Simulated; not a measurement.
# Phonon-limited resistivity of ThS (Fm-3m), part 3 of 4

Each step names its level of theory.

So far, coupling constant λ: step 6 (coupling and resistivity: q 2×2×2, k 6×6×6, scattering 8×8×8) 0.233. Also resistivity at 300 K (μΩ cm): step 6 8.88.

### 7. Resistivity: q 2×2×2, k 6×6×6, scattering 12×12×12

Level of this step: DFT PBEsol, scalar-relativistic, plane waves, PAW.

The next rung changes the scattering mesh, which samples the Fermi surface; the phonon self-energy between the q points, now taken in.

input.yaml reads:

```yaml
crystal:
  lattice:
    - [0.0, 2.841, 2.841]
    - [2.841, 0.0, 2.841]
    - [2.841, 2.841, 0.0]
  atoms:
    - { symbol: Th, position: [0.0, 0.0, 0.0] }
    - { symbol: S, position: [0.5, 0.5, 0.5] }
kpoints:
  mp_grid: { grid: [6, 6, 6] }
hamiltonian:
  xc: pbesol
scf:
  occupations: { method: methfessel_paxton, width: 0.2 }
output:
  eigenvalues: true
phonons:
  method: dfpt
  qmesh: [2, 2, 2]
  temperatures: { t_max: 400, t_step: 50 }
  qpath:
    path:
      - [[0.0, 0.0, 0.0], [0.5, 0.0, 0.5], [0.625, 0.25, 0.625]]
      - [[0.375, 0.375, 0.75], [0.0, 0.0, 0.0], [0.5, 0.5, 0.5], [0.5, 0.25, 0.75], [0.5, 0.0, 0.5]]
    npoints: 10
  electrical_resistivity:
    mesh: [12, 12, 12]
    temperatures: [20.0, 50.0, 77.0, 100.0, 150.0, 200.0, 300.0, 400.0]
  superconductivity: { mesh: [12, 12, 12], eliashberg_equations: false }
```

Started as:

```bash
> dft run input.yaml --threads 8 --pin off --max-ram 20480MiB --backend cpu --events-out ev --progress --plain --runs-dir out
```

Numbers of over 12 decimals in the logs are rounded to 6 here.

The log of the run:

```text
[...]
Crystal: 2 atoms, lattice volume = 45.861 Å³
Basis set: ecut = 420 eV, 893 PW (Γ), exchange–correlation on 54×54×54 points (8 copies of the dense FFT grid, shifted against one another)
Bands: 13, of which v1, the nominal top of the filled ones, is band 9 counted from 1 (8 counted from 0)
Symmetry: 48 space group operations
k-points: 16 of 216
[...]
0.13      0.000         0.000             -             -             -             -              -
      0.14      0.000         0.000             -             -             -             -              -
      0.16      0.000         0.000             -             -             -             -              -
      0.20          -             -             -             -             -             -              -
[...]
vibrations of 8 cells: unjudged by the run; compare a larger repeat
[...]
[key lines of the parts left out:]
SCF converged after 8 iterations
Free energy (F): -13944.878134 eV
Fermi energy:    14.865393 eV
```

Wall time 54 s (8 threads of Arm Neoverse N1, shared host); peak memory 1.7 GiB.

Numbers from this step:

- resistivity at 300 K: 8.003 μΩ cm
- coupling constant λ: 0.2119
- density of states at the Fermi level: 0.5574 states/eV a spin and cell
- log mean phonon energy ħω_log: 11.26 meV
- transport coupling constant λ_tr: 0.2059, 0.2059, 0.2059 (xx, yy, zz)
- Drude plasma energy: 5.391, 5.391, 5.391 eV (xx, yy, zz)
- resistivity times mean free path: 12.18, 12.18, 12.18 × 10⁻¹⁶ Ω m² (xx, yy, zz)
- second-moment phonon energy ħω₂: 16.99 meV
- coupling λ by branch: 0.05, 0.0499, 0.0798, 0.011, 0.0105, 0.0107 (branches by rank of frequency)

The Eliashberg function α²F has structure finer than the step of the table below, so its rows give means over 2 meV, whole bins alone (the curve runs from 0.149 to 37.9 meV). Peaks (meV: height): α²F 12.0: 0.379, 35.5: 0.276; α²F tr 12.0: 0.392, 35.5: 0.286, 37.3: 0.225.

Table of Eliashberg function α²F by phonon energy; means over each step:

| phonon energy (meV) | α²F | α²F tr |
| --- | --- | --- |
| 2 | 0.00184 | 5.4e-4 |
| 4 | 0.0117 | 0.00497 |
| 6 | 0.0203 | 0.0107 |
| 8 | 0.0514 | 0.0485 |
| 10 | 0.129 | 0.143 |
| 12 | 0.223 | 0.232 |
| 14 | 0.00101 | 0.00130 |
| 16 | 0 | 0 |
| 18 | 0 | 0 |
| 20 | 0 | 0 |
| 22 | 0 | 0 |
| 24 | 0 | 0 |
| 26 | 0 | 0 |
| 28 | 0 | 0 |
| 30 | 0 | 0 |
| 32 | 0 | 0 |
| 34 | 0.00415 | 0.00419 |
| 36 | 0.175 | 0.185 |

The run reports squared frequencies that differ by up to 60 % between the solve mesh and the fine mesh. By its own test the run is not converged in the mesh. λ = 0.212 and 8.00 μΩ cm at 300 K, against 0.233 and 8.88 in the run with q 2×2×2, k 6×6×6, scattering 8×8×8 (-9.1 % and -9.8 %). The run's own test puts 98 % between its two finest meshes on the component of the resistivity at 300 K that moves most, more than that change. By the run's own test λ moves by 31 % between its two finest scattering meshes.

### 8. Electron–phonon run, another input

The smearing is taken out of the input.

input.yaml, the sections that differ from step 7:

```yaml
scf:
  occupations: { method: fixed }
  max_iter: 80
phonons:
  method: dfpt
  qmesh: [2, 2, 2]
  temperatures: { t_max: 400, t_step: 50 }
  qpath:
    path:
      - [[0.0, 0.0, 0.0], [0.5, 0.0, 0.5], [0.625, 0.25, 0.625]]
      - [[0.375, 0.375, 0.75], [0.0, 0.0, 0.0], [0.5, 0.5, 0.5], [0.5, 0.25, 0.75], [0.5, 0.0, 0.5]]
    npoints: 10
  electrical_resistivity:
    mesh: [8, 8, 8]
    temperatures: [20.0, 50.0, 77.0, 100.0, 150.0, 200.0, 300.0, 400.0]
  electron_occupations: "off"
# crystal, kpoints, hamiltonian, output: as in step 7
```

The log of the run:

```text
Error: phonons.electrical_resistivity with scf.occupations: <method: fixed | width below 1e-15 eV> — under fixed occupations no state is partly filled, and the resistivity is of the states about the Fermi level of a metal; use a smeared scf.occupations method, or remove phonons.electrical_resistivity
```

Elapsed: 0.04 s, on 8 threads; peak memory 0.031 GiB.

The program refused the input before any cycle.

The program's message: “Error: phonons.electrical_resistivity with scf.occupations: <method: fixed | width below 1e-15 eV> — under fixed occupations no state is partly filled, and the resistivity is of the states about the F …”

The change that led to it: smear = ["fixed", 0].

The input has fixed occupations in a metal; the first mend is to put the smearing back.

### 9. Single point at the fixed cell

The cubic cell is held at the measured volume, so this step is a single point, with the mesh and smearing of its input.

This step: DFT LDA, scalar-relativistic, plane waves, PAW.

input.yaml reads:

```yaml
crystal:
  lattice:
    - [0.0, 2.841, 2.841]
    - [2.841, 0.0, 2.841]
    - [2.841, 2.841, 0.0]
  atoms:
    - { symbol: Th, position: [0.0, 0.0, 0.0] }
    - { symbol: S, position: [0.5, 0.5, 0.5] }
kpoints:
  mp_grid: { grid: [10, 10, 10] }
hamiltonian:
  xc: lda
scf:
  occupations: { method: methfessel_paxton, width: 0.2 }
output:
  forces: true
  stress: true
  eigenvalues: true
basis:
  ecutwfc: 550.0
```

The log of the run:

```text
[the first part of the log is left out]
E sigma→0 (E₀):  -13745.893465 eV
Entropy (-TS):   0.001347 eV (0.674 meV/atom)
Fermi energy:    14.917445 eV
[...]
--- Stress (GPa, compression-positive) ---
       -3.775729      -0.000000      -0.000000
       -0.000000      -3.775729      -0.000000
        0.000000       0.000000      -3.775729
  P = ⅓ Tr σ = -3.7757 GPa (-37.757 kbar)
--- Band table (eV; the first three rows and the last of 47) ---
[...]
```

Elapsed: 1.1 s, on 8 threads; peak memory 0.41 GiB; 5.5 s of CPU time.

Numbers from this step:

* pressure: -3.776 GPa

At -3.8 GPa the cell is away from the equilibrium volume of this level: left free, it would shrink.

### 10. Electron–phonon run: cutoff 550 eV, LDA at its own relaxed cell

The functional sets the lattice constant, the bands and the force constants.

input.yaml, the sections that differ from step 9:

```yaml
kpoints:
  mp_grid: { grid: [6, 6, 6] }
output:
  eigenvalues: true
phonons:
  method: dfpt
  qmesh: [2, 2, 2]
  temperatures: { t_max: 400, t_step: 50 }
  qpath:
    path:
      - [[0.0, 0.0, 0.0], [0.5, 0.0, 0.5], [0.625, 0.25, 0.625]]
      - [[0.375, 0.375, 0.75], [0.0, 0.0, 0.0], [0.5, 0.5, 0.5], [0.5, 0.25, 0.75], [0.5, 0.0, 0.5]]
    npoints: 10
  electrical_resistivity:
    mesh: [8, 8, 8]
    temperatures: [20.0, 50.0, 77.0, 100.0, 150.0, 200.0, 300.0, 400.0]
  superconductivity: { mesh: [8, 8, 8], eliashberg_equations: false }
  electron_occupations: "off"
# crystal, hamiltonian, scf, basis: as in step 9
```

Total energies of two functionals don't compare.

The log of the run:

```text
[...]
Crystal: 2 atoms, lattice volume = 45.861 Å³
Basis set: ecut = 550 eV, 1363 PW (Γ), exchange–correlation on 64×64×64 points (8 copies of the dense FFT grid, shifted against one another)
Bands: 13, of which v1, the nominal top of the filled ones, is band 9 counted from 1 (8 counted from 0)
Symmetry: 48 space group operations
k-points: 16 of 216
[...]
SCF iter   1: F=—  HF=-13745.838795 eV  |F-HF|=—  |Δ(HF+E_count)|=         —  Δρ=4.44e-3  dr2=6.53e-3  ethr=1.77e-3  ⟨swp⟩=4.9  Hψ=2349  notcnv=0
[...]
SCF iter   8: F=-13745.836438 eV  HF=-13745.836438 eV  |F-HF|=1.82e-12  |Δ(HF+E_count)|=  4.18e-11  S|Δr|=    0.00e0  Δρ=1.32e-7  dr2=9.74e-12  ethr=1.00e-12  ⟨swp⟩=8.5  Hψ=1493  notcnv=0
SCF 1 converged in 8 iterations: F = -13745.836438 eV  dr2 = 9.74e-12
[...]
SCF iter   3: F=-13745.836438 eV  HF=-13745.836438 eV  |F-HF|=9.09e-12  |Δ(HF+E_count)|=    0.00e0  S|Δr|=    0.00e0  Δρ=1.29e-7  dr2=5.30e-12  ethr=1.00e-12  ⟨swp⟩=1.0  Hψ=482  notcnv=0
SCF 2 converged in 3 iterations: F = -13745.836438 eV  dr2 = 5.30e-12
[...]
Bands: 17, of which v1, the nominal top of the filled ones, is band 9 counted from 1 (8 counted from 0)
SCF iter   1: F=—  HF=-13745.838795 eV  |F-HF|=—  |Δ(HF+E_count)|=         —  Δρ=4.44e-3  dr2=6.53e-3  ethr=1.77e-3  ⟨swp⟩=4.9  Hψ=1297  notcnv=0
[...]
SCF iter   8: F=-13745.836438 eV  HF=-13745.836438 eV  |F-HF|=9.09e-12  |Δ(HF+E_count)|=  4.18e-11  S|Δr|=    0.00e0  Δρ=1.32e-7  dr2=9.72e-12  ethr=1.00e-12  ⟨swp⟩=1.8  Hψ=731  notcnv=0
SCF 3 converged in 8 iterations: F = -13745.836438 eV  dr2 = 9.72e-12
[...]
SCF converged after 8 iterations
[...]
Free energy (F): -13745.836438 eV
[...]
Internal energy: -13745.820879 eV  (E = F + TS)
E sigma→0 (E₀):  -13745.832548 eV
Entropy (-TS):   -0.015560 eV (-7.780 meV/atom)
Fermi energy:    14.745245 eV
[...]
--- Band table (eV; the first three rows and the last of 16) ---
  k-point 0: bands = [... 5 lower, 10.7761, 10.7761, 10.7761, 14.3294, 14.3294, 14.3294, 15.5569, 15.5569, ... 4 higher]
  k-point 1: bands = [... 5 lower, 9.8349, 10.2558, 10.2558, 14.1140, 14.7142, 14.7142, 16.1806, 16.1806, ... 4 higher]
  k-point 2: bands = [... 5 lower, 8.4625, 9.5005, 9.5005, 14.5970, 15.5544, 15.5544, 16.7747, 16.7747, ... 4 higher]
  k-point 15: bands = [... 5 lower, 9.5499, 10.7724, 10.9455, 13.3225, 15.5553, 16.5643, 16.7340, 16.7485, ... 4 higher]
[...]
ASR residual: 1.162e-4 → 0.000e0 eV/Å²; symmetrization residual: 1.230e-7 eV/Å²
  ASR residual per site (eV/Å²): 1.16e-4 2.61e-5
  Γ frequencies (cm⁻¹): 0.00 0.00 0.00 277.46 277.46 277.46
--- Phonons (arbitrary-q DFPT): 3 irreducible q on the 2×2×2 mesh ---
[...]
interpolated dispersion: 62 rows × 6 modes
[...]
--- Electrical resistivity: potentials and phonons of a 2×2×2 supercell ---
[...]
at the Fermi level of each mesh (of a tensor a third of its trace):
[...]
8×8×8                     0.6682              5.3786    0.2220    0.2288          11.809
          4×4×4                     0.4209              4.3890    0.1790    0.2075          12.462
  resistivity on the deck's mesh, µΩ·cm:
[...]
20.00     4.0796e-2              no     4.0796e-2     4.0796e-2     4.0796e-2       6.9101e-2         4.3997e-2
     50.00     7.5015e-1              no     7.5015e-1     7.5015e-1     7.5015e-1       8.4183e-1         7.7469e-1
     77.00      1.5950e0              no      1.5950e0      1.5950e0      1.5950e0        1.6891e0          1.6327e0
    100.00      2.3278e0              no      2.3278e0      2.3278e0      2.3278e0        2.4337e0          2.3747e0
    150.00      3.9405e0              no      3.9405e0      3.9405e0      3.9405e0        4.0773e0          4.0029e0
    200.00      5.5386e0              no      5.5386e0      5.5386e0      5.5386e0        5.7117e0          5.6139e0
    300.00      8.6701e0              no      8.6701e0      8.6701e0      8.6702e0        8.9319e0          8.7688e0
    400.00      1.1751e1              no      1.1751e1      1.1751e1      1.1751e1        1.2111e1          1.1870e1
[...]
vibrations of 8 cells: unjudged by the run; compare a larger repeat
[...]
--- Superconductivity: potentials and phonons of a 2×2×2 supercell ---
[...]
mesh         λ    ħω_log (meV)  μ* declared at (meV)
          8×8×8    0.2220          11.809               17.038
          4×4×4    0.1790          12.462               18.084
  λ by the species' shares of the modes' patterns: Th 0.1793, S 0.0427
[...]
0.08      0.007         0.007             -             -             -             -              -
      0.10      0.001         0.001             -             -             -             -              -
      0.12      0.000         0.000             -             -             -             -              -
      0.13      0.000         0.000             -             -             -             -              -
      0.14      0.000         0.000             -             -             -             -              -
      0.16      0.000         0.000             -             -             -             -              -
      0.20          -             -             -             -             -             -              -
[...]
vibrations of 8 cells: unjudged by the run; compare a larger repeat
[...]
```

Run time: 24 s. Hardware: 8 threads; peak memory 0.77 GiB.

Numbers from this step:

```yaml
zero_point_energy: 0.06846 eV/cell
highest_frequency_solved_or_plainly_interpolated: 301.5 cm⁻¹
debye_temperature_second_moment: 393 K
resistivity_at_300_k: 8.67 μΩ cm
coupling_constant_lambda: 0.222
density_of_states_at_the_fermi_level: 0.6682 states/eV a spin and cell
log_mean_phonon_energy_omega_log: 11.81 meV
transport_coupling_constant_lambda_tr: 0.2288, 0.2288, 0.2288 (xx, yy, zz)
drude_plasma_energy: 5.379, 5.379, 5.379 eV (xx, yy, zz)
resistivity_times_mean_free_path: 11.31, 11.31, 11.31 × 10⁻¹⁶ Ω m² (xx, yy, zz)
second_moment_phonon_energy_omega: 17.04 meV
coupling_lambda_by_branch: 0.0566, 0.0442, 0.0857, 0.0112, 0.0129, 0.0115 (branches by rank of frequency)
```

The Eliashberg function α²F has structure finer than the step of the table below, so its rows give means over 2 meV, whole bins alone (the curve runs from 0.146 to 37.2 meV). Peaks (meV: height): α²F 8.0: 0.150, 12.4: 0.356, 35.8: 0.439; α²F tr 8.0: 0.17, 12.4: 0.419, 35.8: 0.486.

Table of Eliashberg function α²F by phonon energy; means over each step:

| phonon energy (meV) | α²F | α²F tr |
| --- | --- | --- |
| 2 | 1.3e-4 | 3.9e-5 |
| 4 | 0.00279 | 0.00130 |
| 6 | 0.0193 | 0.0137 |
| 8 | 0.0995 | 0.104 |
| 10 | 0.117 | 0.118 |
| 12 | 0.224 | 0.240 |
| 14 | 0.00237 | 0.00200 |
| 16 | 0 | 0 |
| 18 | 0 | 0 |
| 20 | 0 | 0 |
| 22 | 0 | 0 |
| 24 | 0 | 0 |
| 26 | 0 | 0 |
| 28 | 0 | 0 |
| 30 | 0 | 0 |
| 32 | 0 | 0 |
| 34 | 0.0525 | 0.0504 |
| 36 | 0.258 | 0.296 |

Resistivity, by row:

| T (K) | ρ_xx (μΩ cm) | ρ_yy | ρ_zz | ρ by Ziman's lowest order, mean | ρ by relaxation times, mean | within 2 % of the coarser mesh |
| --- | --- | --- | --- | --- | --- | --- |
| 20 | 0.0408 | 0.0408 | 0.0408 | 0.0691 | 0.044 | no |
| 50 | 0.7501 | 0.7501 | 0.7502 | 0.8418 | 0.7747 | no |
| 77 | 1.595 | 1.595 | 1.595 | 1.689 | 1.633 | no |
| 100 | 2.328 | 2.328 | 2.328 | 2.434 | 2.375 | no |
| 150 | 3.941 | 3.941 | 3.941 | 4.077 | 4.003 | no |
| 200 | 5.539 | 5.539 | 5.539 | 5.712 | 5.614 | no |
| 300 | 8.67 | 8.67 | 8.67 | 8.932 | 8.769 | no |
| 400 | 11.75 | 11.75 | 11.75 | 12.11 | 11.87 | no |

By its own test the run is not converged in the mesh. λ = 0.222 and 8.67 μΩ cm at 300 K, against 0.233 and 8.88 in the run with q 2×2×2, k 6×6×6, scattering 8×8×8 (-4.8 % and -2.3 %). The run's own test puts 40 % between its two finest meshes on the component of the resistivity at 300 K that moves most, more than that change; on the next coarser mesh the mean ρ changes by -2.9 % between the two runs, against -2.3 % on the finest. By the run's own test λ moves by 19 % between its two finest scattering meshes.

(Part 3 of 4 ends here.)

[Logs are printed without paths, hosts, clocks, repeated set-up lines and the standing remarks that a program may print on its own settings, such as how far it seeks lower states.]

[Hosts, paths, dates, database ids (printed as entryN), source tags and the programs' standing remarks are cut or masked in the printed files.]
